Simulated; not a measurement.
# Scatterers in a linear Zr chain

Aim: how strongly do single defects scatter electrons in this chain?

Main program and level: unnamed code; DFT PBE, plane waves, PAW; relaxation of a chain's period, in the first sound run; inputs show where later runs differ.

## 1. Starting point

The cell holds 1 atom: 1 Zr. Its edges and angles: a = 7.500 Å, b = 7.500 Å, c = 3.255 Å, α = 90.0°, β = 90.0°, γ = 90.0°. Vacuum lies along a and b. The structure's axis is c.

## 2. The relaxed wire

Band widths follow the bond lengths, so the chain is relaxed first. The atoms and the third cell vector are free; the box across stays fixed as vacuum. Moments are seeded so that a magnetic state can form if it lies lower. A Fermi-Dirac smearing is set since the result may be a metal. The pressure printed is a third of the stress's trace over the whole box, vacuum included; only the stress along the axis is relaxed.

Input file input.yaml:

```yaml
crystal:
  lattice:
    - [7.5, 0.0, 0.0]
    - [0.0, 7.5, 0.0]
    - [0.0, 0.0, 3.255]
  atoms:
    - { symbol: Zr, position: [0.5, 0.5, 0.0], spin: 1.0 }
magnetization:
  spin_polarized: true
kpoints:
  mp_grid: { grid: [1, 1, 25] }
scf:
  occupations: { method: fermi_dirac, width: 0.05 }
hamiltonian:
  xc: pbe
relax:
  cell: { fix: [a, b, alpha, beta, gamma] }
  max_steps: 60
```

On the command line:

```bash
dft run input.yaml --threads 4 --pin off --max-ram 8192MiB --backend cpu --events-out ev --progress --plain --runs-dir out
```

Numbers of over 12 decimals in the logs are rounded to 6 here.

Log:

```text
Engine: dft, aarch64-unknown-linux-gnu
Pseudopotentials: kind: paw
Pseudopotential: Zr, paw, valence charge 12, recommended cutoff 420 eV (normal), Zr.paw
Functional definition: PBE
  parameter kappa = 0.804
  parameter beta = 0.066725
  exchange = pbe_x(kappa = kappa, mu = beta*pi^2/3)
  correlation = pbe_c(beta = beta)
Crystal: 1 atoms, lattice volume = 183.094 Å³
Basis set: ecut = 420 eV, 3587 PW (Γ), exchange–correlation on 108×108×48 points (8 copies of the dense FFT grid, shifted against one another)
Bands: 11, of which v1, the nominal top of the filled ones, is band 6 counted from 1 (5 counted from 0)
Symmetry: 16 space group operations
Space group: P4/mmm (ITA 123), of the structure as read, at distance tolerance 5.7e-5 Å
Magnetic group: BNS 123.339 (UNI 999), of the structure as read, at distance tolerance 5.7e-5 Å
k-points: 13 of 25
Non-local potential: Zr, projectors of the file, l = 0: 3, l = 1: 2, l = 2: 2, l = 3: 2
PAW form: soft (Blöchl's): semilocal exchange-correlation on the pseudo side does not see the compensation charge
PAW one-centre angular grid: Zr, 590 points (default); XC on 64 Gauss nodes
Initial density: superposition of atomic densities (neutral atoms: chi_scale 0, normalization atom)
Starting moments: Σ|m| = 1 μB on 1 of 1 site
Initial wavefunctions: pseudopotential atomic-orbital guess
Functional: x = pbe(κ = 0.804, μ = 0.219515), c = pbe(β = 0.066725)
SCF iter   1: F=—  HF=-4179.310605 eV  |F-HF|=—  |Δ(HF+E_count)|=         —  Δρ=9.31e-3 (↑9.31e-3 ↓9.03e-3)  dr2=1.24e0  dr2_m=3.86e-3  M=1.145 μB ∫|m|=1.145 μB  β_m=0.30  ethr=3.10e-3  ⟨swp⟩=4.5  Hψ=1551  notcnv=0
Mixer restart at iter 1: flushing history
preconditioner: auto → LDOS  [metal: Δε(μ)=0.006 eV  Ē_g=2.246 eV  σ=0.050 eV  W_gap=0.03  n_scr=12 (ndim 8)  ℏωp=5.5 eV  f_vac=0.510  D(μ)=6.09/eV (n_scr^D=42)]
spin=Collinear: LDOS preconditioning applied to the charge; magnetization (m = ρ↑ − ρ↓) channel mixes plain (no charge-response kernel on spin).
SCF iter   2: F=—  HF=-4179.272449 eV  |F-HF|=—  |Δ(HF+E_count)|=   3.82e-2  Δρ=6.19e-3 (↑6.19e-3 ↓6.12e-3)  dr2=5.94e-1  dr2_m=2.60e-3  M=1.190 μB ∫|m|=1.190 μB  β_m=0.58  ethr=3.10e-3  ⟨swp⟩=2.0  Hψ=570  notcnv=0
SCF iter   3: F=—  HF=-4179.201254 eV  |F-HF|=—  |Δ(HF+E_count)|=   7.12e-2  Δρ=3.08e-3 (↑3.08e-3 ↓2.78e-3)  dr2=4.25e-2  dr2_m=3.55e-3  M=1.386 μB ∫|m|=1.386 μB  β_m=0.79  ethr=3.10e-3  ⟨swp⟩=2.0  Hψ=489  notcnv=0
SCF iter   4: F=—  HF=-4179.318629 eV  |F-HF|=—  |Δ(HF+E_count)|=         —  Δρ=4.63e-3 (↑4.63e-3 ↓4.18e-3)  dr2=1.36e-2  dr2_m=2.86e-2  M=1.996 μB ∫|m|=1.996 μB  β_m=0.79  ethr=3.54e-4  ⟨swp⟩=2.7  Hψ=562  notcnv=0
Mixer restart at iter 4: flushing history
SCF iter   5: F=—  HF=-4179.371037 eV  |F-HF|=—  |Δ(HF+E_count)|=   5.24e-2  Δρ=5.83e-3 (↑5.80e-3 ↓5.83e-3)  dr2=2.68e-2  dr2_m=4.98e-2  M=2.582 μB ∫|m|=2.582 μB  β_m=0.34  ethr=1.13e-4  ⟨swp⟩=3.0  Hψ=567  notcnv=0
SCF iter   6: F=-4179.416035 eV  HF=-4179.405253 eV  |F-HF|=1.08e-2  |Δ(HF+E_count)|=   3.42e-2  Δρ=3.22e-3 (↑3.22e-3 ↓3.13e-3)  dr2=1.03e-2  dr2_m=1.49e-2  M=2.801 μB ∫|m|=2.801 μB  β_m=0.77  ethr=1.13e-4  ⟨swp⟩=2.5  Hψ=567  notcnv=0
SCF iter   7: F=-4179.423148 eV  HF=-4179.420174 eV  |F-HF|=2.97e-3  |Δ(HF+E_count)|=   1.49e-2  Δρ=1.26e-3 (↑1.26e-3 ↓9.56e-4)  dr2=2.66e-3  dr2_m=1.58e-3  M=2.863 μB ∫|m|=2.863 μB  β_m=0.89  ethr=8.60e-5  ⟨swp⟩=2.8  Hψ=586  notcnv=0
SCF iter   8: F=-4179.425412 eV  HF=-4179.424574 eV  |F-HF|=8.38e-4  |Δ(HF+E_count)|=   4.40e-3  Δρ=9.84e-4 (↑9.84e-4 ↓8.74e-4)  dr2=8.57e-4  dr2_m=1.20e-3  M=2.893 μB ∫|m|=2.893 μB  β_m=0.94  ethr=2.21e-5  ⟨swp⟩=2.3  Hψ=467  notcnv=0
SCF iter   9: F=-4179.426600 eV  HF=-4179.426514 eV  |F-HF|=8.57e-5  |Δ(HF+E_count)|=   1.94e-3  Δρ=4.82e-4 (↑4.82e-4 ↓3.61e-4)  dr2=2.04e-4  dr2_m=2.42e-4  M=2.923 μB ∫|m|=2.923 μB  β_m=0.97  ethr=7.14e-6  ⟨swp⟩=2.0  Hψ=509  notcnv=0
SCF iter  10: F=-4179.426807 eV  HF=-4179.426763 eV  |F-HF|=4.41e-5  |Δ(HF+E_count)|=   2.49e-4  Δρ=2.13e-4 (↑2.13e-4 ↓1.60e-4)  dr2=6.79e-5  dr2_m=4.88e-5  M=2.938 μB ∫|m|=2.938 μB  β_m=0.90  ethr=1.70e-6  ⟨swp⟩=2.0  Hψ=509  notcnv=0
SCF iter  11: F=-4179.426847 eV  HF=-4179.426841 eV  |F-HF|=6.17e-6  |Δ(HF+E_count)|=   7.84e-5  Δρ=5.92e-5 (↑5.92e-5 ↓4.68e-5)  dr2=5.35e-6  dr2_m=3.88e-6  M=2.935 μB ∫|m|=2.935 μB  β_m=0.95  ethr=5.66e-7  ⟨swp⟩=2.5  Hψ=431  notcnv=0
SCF iter  12: F=-4179.426850 eV  HF=-4179.426850 eV  |F-HF|=2.32e-8  |Δ(HF+E_count)|=   9.20e-6  Δρ=3.49e-5 (↑3.33e-5 ↓3.49e-5)  dr2=1.55e-6  dr2_m=1.54e-6  M=2.933 μB ∫|m|=2.933 μB  β_m=0.98  ethr=4.46e-8  ⟨swp⟩=2.5  Hψ=473  notcnv=0
SCF iter  13: F=-4179.426851 eV  HF=-4179.426851 eV  |F-HF|=5.71e-10  |Δ(HF+E_count)|=   1.05e-6  Δρ=7.11e-6 (↑5.57e-6 ↓7.11e-6)  dr2=3.98e-8  dr2_m=5.56e-8  M=2.933 μB ∫|m|=2.933 μB  β_m=0.99  ethr=1.29e-8  ⟨swp⟩=2.3  Hψ=433  notcnv=0
SCF iter  14: F=-4179.426851 eV  HF=-4179.426851 eV  |F-HF|=2.63e-9  |Δ(HF+E_count)|=   3.40e-8  Δρ=1.34e-6 (↑6.94e-7 ↓1.34e-6)  dr2=2.45e-9  dr2_m=1.30e-9  M=2.933 μB ∫|m|=2.933 μB  β_m=0.99  ethr=3.32e-10  ⟨swp⟩=2.0  Hψ=461  notcnv=0
SCF iter  15: F=-4179.426851 eV  HF=-4179.426851 eV  |F-HF|=4.56e-10  |Δ(HF+E_count)|=   4.77e-9  Δρ=2.53e-7 (↑2.53e-7 ↓1.93e-7)  dr2=9.25e-11  dr2_m=5.96e-11  M=2.933 μB ∫|m|=2.933 μB  ethr=2.04e-11  ⟨swp⟩=1.7  Hψ=895  notcnv=0
at 1 of the mixer's solves, the last at iteration 5, it left a direction of its history that read negative out of its fit and stepped the other way along it
SCF 1 converged in 15 iterations: F = -4179.426851 eV  dr2 = 9.25e-11
  greatest PAW one-centre occupation: 0.998 electrons in one spin orbital (limit 2), on the Zr atom at site 0 (counted from 0), in its partial waves of l = 0
relax step   1: F+E_penalty+E_count = -4179.42685138 eV  Δ(F+E_penalty+E_count) = +0.000e0 eV  max|allowed force component| = 0.000e0 eV/Å  Δτ_max = 0.0000 Å  P = -1.193 GPa  Ω = 183.094 Å³  fix = [a, b, alpha, beta, gamma]  reactions: a -0.333, b -0.333 GPa  (15 SCF iters, dr2 threshold 1.00e-7 eV, accepted)
Crystal: 1 atoms, lattice volume = 174.396 Å³
Basis set: ecut = 420 eV, 3427 PW (Γ), exchange–correlation on 108×108×48 points (8 copies of the dense FFT grid, shifted against one another)
Initial density: handed on by an earlier stage of this run
Starting moments: Σ|m| = 1 μB on 1 of 1 site; this step starts from the density that it was given
Initial wavefunctions: those handed on with the density
iter 1 solved again at ethr=1.31e-4 eV; its pass at ethr=3.10e-3 eV (dr2=1.57e-2 eV) is discarded
[...]
iter 13 did not close the SCF: its close was put off for a magnetic moment that had not settled (scf_convergence_deferred on its scf_iter line)
SCF iter  13: F=-4179.784827 eV  HF=-4179.784827 eV  |F-HF|=4.21e-10  |Δ(HF+E_count)|=   2.81e-8  Δρ=6.39e-7 (↑6.39e-7 ↓5.20e-7)  dr2=7.32e-10  dr2_m=3.18e-10  M=0.694 μB ∫|m|=0.694 μB  β_m=0.91  ethr=1.44e-10  ⟨swp⟩=1.7  Hψ=890  notcnv=0
SCF iter  14: F=-4179.784827 eV  HF=-4179.784827 eV  |F-HF|=2.00e-10  |Δ(HF+E_count)|=   1.00e-9  Δρ=1.99e-7 (↑1.99e-7 ↓1.34e-7)  dr2=4.78e-11  dr2_m=2.73e-11  M=0.694 μB ∫|m|=0.694 μB  ethr=6.10e-12  ⟨swp⟩=1.0  Hψ=884  notcnv=0
SCF 3 converged in 14 iterations: F = -4179.784827 eV  dr2 = 4.78e-11
  greatest PAW one-centre occupation: 0.997 electrons in one spin orbital (limit 2), on the Zr atom at site 0 (counted from 0), in its partial waves of l = 0
relax step   3: F+E_penalty+E_count = -4179.78482699 eV  Δ(F+E_penalty+E_count) = -2.154e-1 eV  max|allowed force component| = 0.000e0 eV/Å  Δτ_max = 0.0000 Å  P = -1.808 GPa  Ω = 165.470 Å³  energy of the carried Pulay correction = +2.492e-4 eV  fix = [a, b, alpha, beta, gamma]  reactions: a -0.457, b -0.457 GPa  (14 SCF iters, dr2 threshold 1.00e-7 eV, accepted)
[...]
relax step   4: F+E_penalty+E_count = -4180.01221726 eV  Δ(F+E_penalty+E_count) = -2.274e-1 eV  max|allowed force component| = 0.000e0 eV/Å  Δτ_max = 0.0000 Å  P = -1.495 GPa  Ω = 156.544 Å³  energy of the carried Pulay correction = +3.849e-4 eV  fix = [a, b, alpha, beta, gamma]  reactions: a -0.478, b -0.478 GPa  (9 SCF iters, dr2 threshold 1.00e-7 eV, accepted)
[...]
relax step   5: F+E_penalty+E_count = -4180.16132488 eV  Δ(F+E_penalty+E_count) = -1.491e-1 eV  max|allowed force component| = 0.000e0 eV/Å  Δτ_max = 0.0000 Å  P = -0.855 GPa  Ω = 147.618 Å³  energy of the carried Pulay correction = +5.276e-4 eV  fix = [a, b, alpha, beta, gamma]  reactions: a -0.489, b -0.489 GPa  (10 SCF iters, dr2 threshold 1.00e-7 eV, accepted)
[...]
relax step   6: F+E_penalty+E_count = -4180.17805456 eV  Δ(F+E_penalty+E_count) = -1.673e-2 eV  max|allowed force component| = 0.000e0 eV/Å  Δτ_max = 0.0000 Å  P = +0.001 GPa  Ω = 140.329 Å³  energy of the carried Pulay correction = +6.498e-4 eV  fix = [a, b, alpha, beta, gamma]  reactions: a -0.493, b -0.493 GPa  (10 SCF iters, dr2 threshold 1.00e-7 eV, accepted)
[...]
relax step   7: F+E_penalty+E_count = -4180.18568050 eV  Δ(F+E_penalty+E_count) = -7.626e-3 eV  max|allowed force component| = 0.000e0 eV/Å  Δτ_max = 0.0000 Å  P = -0.321 GPa  Ω = 142.792 Å³  energy of the carried Pulay correction = +6.079e-4 eV  fix = [a, b, alpha, beta, gamma]  reactions: a -0.494, b -0.494 GPa  (10 SCF iters, dr2 threshold 1.00e-7 eV, accepted)
Basis set: ecut = 420 eV, 2809 PW (Γ), exchange–correlation on 108×108×36 points (8 copies of the dense FFT grid, shifted against one another)
Initial wavefunctions: pseudopotential atomic-orbital guess (no wavefunctions were taken with the density)
iter 1 solved again at ethr=1.11e-7 eV; its pass at ethr=3.10e-3 eV (dr2=1.33e-5 eV) is discarded
SCF iter   1: F=—  HF=-4180.185421 eV  |F-HF|=—  |Δ(HF+E_count)|=         —  Δρ=2.66e-5 (↑2.66e-5 ↓2.31e-5)  dr2=3.14e-7  dr2_m=2.66e-8  M=0.545 μB ∫|m|=0.545 μB  β_m=0.65  ethr=1.11e-7  ⟨swp⟩=3.5  Hψ=2549  notcnv=0
preconditioner: auto → LDOS  [metal: Δε(μ)=0.057 eV  Ē_g=3.253 eV  σ=0.050 eV  W_gap=0.28  n_scr=8 (ndim 8)  ℏωp=6.2 eV  f_vac=0.535  D(μ)=2.67/eV (n_scr^D=12)]
spin=Collinear: LDOS preconditioning applied to the charge; magnetization (m = ρ↑ − ρ↓) channel mixes plain (no charge-response kernel on spin).
SCF iter   2: F=—  HF=-4180.185422 eV  |F-HF|=—  |Δ(HF+E_count)|=   1.32e-6  Δρ=9.28e-6 (↑9.28e-6 ↓8.04e-6)  dr2=3.72e-8  dr2_m=4.13e-9  M=0.545 μB ∫|m|=0.545 μB  β_m=0.63  ethr=2.61e-9  ⟨swp⟩=2.3  Hψ=440  notcnv=0
SCF iter   3: F=—  HF=-4180.185422 eV  |F-HF|=—  |Δ(HF+E_count)|=   1.40e-7  Δρ=8.25e-7 (↑8.25e-7 ↓8.12e-7)  dr2=9.74e-10  dr2_m=2.65e-10  M=0.545 μB ∫|m|=0.545 μB  β_m=0.71  ethr=3.10e-10  ⟨swp⟩=2.5  Hψ=435  notcnv=0
SCF iter   4: F=—  HF=-4180.185422 eV  |F-HF|=—  |Δ(HF+E_count)|=   1.15e-9  Δρ=2.61e-7 (↑2.61e-7 ↓2.29e-7)  dr2=1.45e-10  dr2_m=5.20e-11  M=0.545 μB ∫|m|=0.545 μB  β_m=0.86  ethr=8.11e-12  ⟨swp⟩=2.7  Hψ=432  notcnv=0
SCF iter   5: F=—  HF=-4180.185422 eV  |F-HF|=—  |Δ(HF+E_count)|=  2.09e-10  Δρ=1.39e-7 (↑1.39e-7 ↓5.54e-8)  dr2=2.16e-11  dr2_m=7.74e-12  M=0.545 μB ∫|m|=0.545 μB  β_m=0.93  ethr=1.20e-12  ⟨swp⟩=2.0  Hψ=414  notcnv=0
SCF iter   6: F=-4180.185422 eV  HF=-4180.185422 eV  |F-HF|=5.46e-12  |Δ(HF+E_count)|=  5.28e-11  Δρ=6.74e-8 (↑6.74e-8 ↓1.75e-8)  dr2=5.37e-12  dr2_m=1.76e-12  M=0.545 μB ∫|m|=0.545 μB  ethr=1.00e-12  ⟨swp⟩=4.1  Hψ=1232  notcnv=0
SCF 8 converged in 6 iterations: F = -4180.185422 eV  dr2 = 5.37e-12
relax step   8: F+E_penalty+E_count = -4180.18542219 eV  Δ(F+E_penalty+E_count) = +2.583e-4 eV  max|allowed force component| = 0.000e0 eV/Å  Δτ_max = 0.0000 Å  P = -0.322 GPa  Ω = 142.792 Å³  fix = [a, b, alpha, beta, gamma]  reactions: a -0.495, b -0.495 GPa  stress off target by 2.42e-2 GPa on what of the cell is left free  SCF on the basis re-selected at this cell (its energy is not comparable with the rows above)  (6 SCF iters)
basis re-selected at this cell: Δ(F+E_penalty+E_count) = +2.583e-4 eV, ΔP = -0.001 GPa vs the last step (what re-selecting the basis moved, of the pressure what is left beyond the Pulay correction that the steps carried, after the strain that the cell walked since its last selection, with what the two solves' SCF thresholds leave and, on support functions, any second-order correction that the steps lacked; it is no measure of the basis error at this ecutwfc). The dense FFT grid was sized anew with the basis: this SCF ran on 54×54×18 points, the steps before it on 54×54×24, so part of this shift can come from that change (see relax.cell in the input reference). [rest of the remark cut]
SCF converged after 6 iterations
Magnetization: 0.5451 μB (6.2726 up, 5.7274 down)
Absolute magnetization: 0.5452 μB (∫|ρ↑−ρ↓|, with the PAW one-centre terms)
Spin contamination: 0.0008 ħ² per cell (⟨S²⟩ above its minimum at these occupations)
Per-site moments (μB) at R_I (Å): [(0.236283, 1.047145)]
Free energy (F): -4180.185422 eV
Harris-Foulkes:  -4180.185422 eV  (|F-HF|=5.46e-12)
Internal energy: -4180.163360 eV  (E = F + TS)
E sigma→0 (E₀):  -4180.174391 eV
Entropy (-TS):   -0.022062 eV (-22.062 meV/atom)
Fermi energy:    -0.605294 eV
--- Per-component energies (eV) ---
  E_band       = -272.464864
  E_kinetic    = 332.224575
  E_local      = -1984.688600  (includes V_loc(G=0)·N_el)
  E_nonlocal   = 84.068562
  E_hartree    = 782.249244
  E_xc         = -158.550158
  E_vxc        = -186.774357  (∫ρ·V_xc dr)
  E_paw        = -2955.173924  (= ΣΔE_a)
  E_vpaw       = -81.793503  (= ΣTr[D̂ρ^β])
  E_aug_tail   = 0.000027  (compensation charges beyond the density's cutoff)
  E_ewald      = -280.293085
  E_smearing   = -0.022062  (= −TS)
  E_closure    = 0.000000  (closes the sum)
  Σ components = -4180.185422   (vs F -4180.185422, Δ=0.00e0)
--- Forces (eV/Å), atoms counted from 1 ---
  atom   1  Zr     0.00000000     0.00000000     0.00000000
  max |Σ_I F_I| component: 5.05e-29 eV/Å
--- Stress (GPa, compression-positive) ---
       -0.494569       0.000000       0.000000
        0.000000      -0.494569       0.000000
        0.000000       0.000000       0.024182
  P = ⅓ Tr σ = -0.3217 GPa (-3.217 kbar)
--- Relaxed structure (7 steps of the walk, 7 accepted, 1 SCFs on fresh bases) ---
  F+E_penalty+E_count = -4180.18542219 eV   max|allowed force component| = 0.000e0 eV/Å   (the final SCF, on the basis selected at the relaxed cell)
  cell:  # Å, volume = 142.7924 Å³
    - [7.5, 0.0, 0.0]
    - [0.0, 7.5, 0.0]
    - [0.0, 0.0, 2.538532]
  atoms:
    - { symbol: Zr, position: [0.5, 0.5, 0.0] }
```

Run time: 9.6 s. Hardware: 4 threads of Arm Neoverse V2, shared host; peak memory 0.44 GiB.

Relaxation path:

| step | energy less that of the first step (eV) | largest force component (eV/Å) | pressure (GPa) | volume (Å³) |
| --- | --- | --- | --- | --- |
| 1 | 0.0000 | 0.0000 | -1.19 | 183.09 |
| 2 | -0.1426 | 0.0000 | -0.97 | 174.40 |
| 3 | -0.3580 | 0.0000 | -1.81 | 165.47 |
| 4 | -0.5854 | 0.0000 | -1.50 | 156.54 |
| 5 | -0.7345 | 0.0000 | -0.85 | 147.62 |
| 6 | -0.7512 | 0.0000 | 0.00 | 140.33 |
| 7 | -0.7588 | 0.0000 | -0.32 | 142.79 |
| 8* | -0.7586 | 0.0000 | -0.32 | 142.79 |

Relaxation steps marked * repeat the geometry before them on a plane-wave basis chosen anew for their cell, so energy and pressure can jump there.

```
cell as run  before  after   change
      c (Å)   3.255  2.539  -22.0 %
```

Final coordinates:

```xyz
1
Lattice="7.5000 0.0000 0.0000 0.0000 7.5000 0.0000 0.0000 0.0000 2.5385" Properties=species:S:1:pos:R:3
Zr    3.7500    3.7500    0.0000
```

This step gave:

```yaml
energy_at_zero_smearing: -4180.1744 eV
total_moment: 0.5451 μB
absolute_moment: 0.5452 μB
cell_length_along_the_wire: 2.539 Å
```

Site moment by atom:

| atom | site moment (μB) |
| --- | --- |
| Zr1 | 0.236 |

The cell's length comes to 2.539 Å with an absolute moment of 0.55 μB a cell. That is -22 % against the start, more than a small adjustment.

The cell shrank by 22.0 % in its periodic edges.

(Continued in part 2 of 5.)

[Logs are printed without paths, hosts, clocks, repeated set-up lines and the standing remarks that a program may print on its own settings, such as how far it seeks lower states.]

[Hosts, paths, dates, database ids (printed as entryN), source tags and the programs' standing remarks are cut or masked in the printed files.]
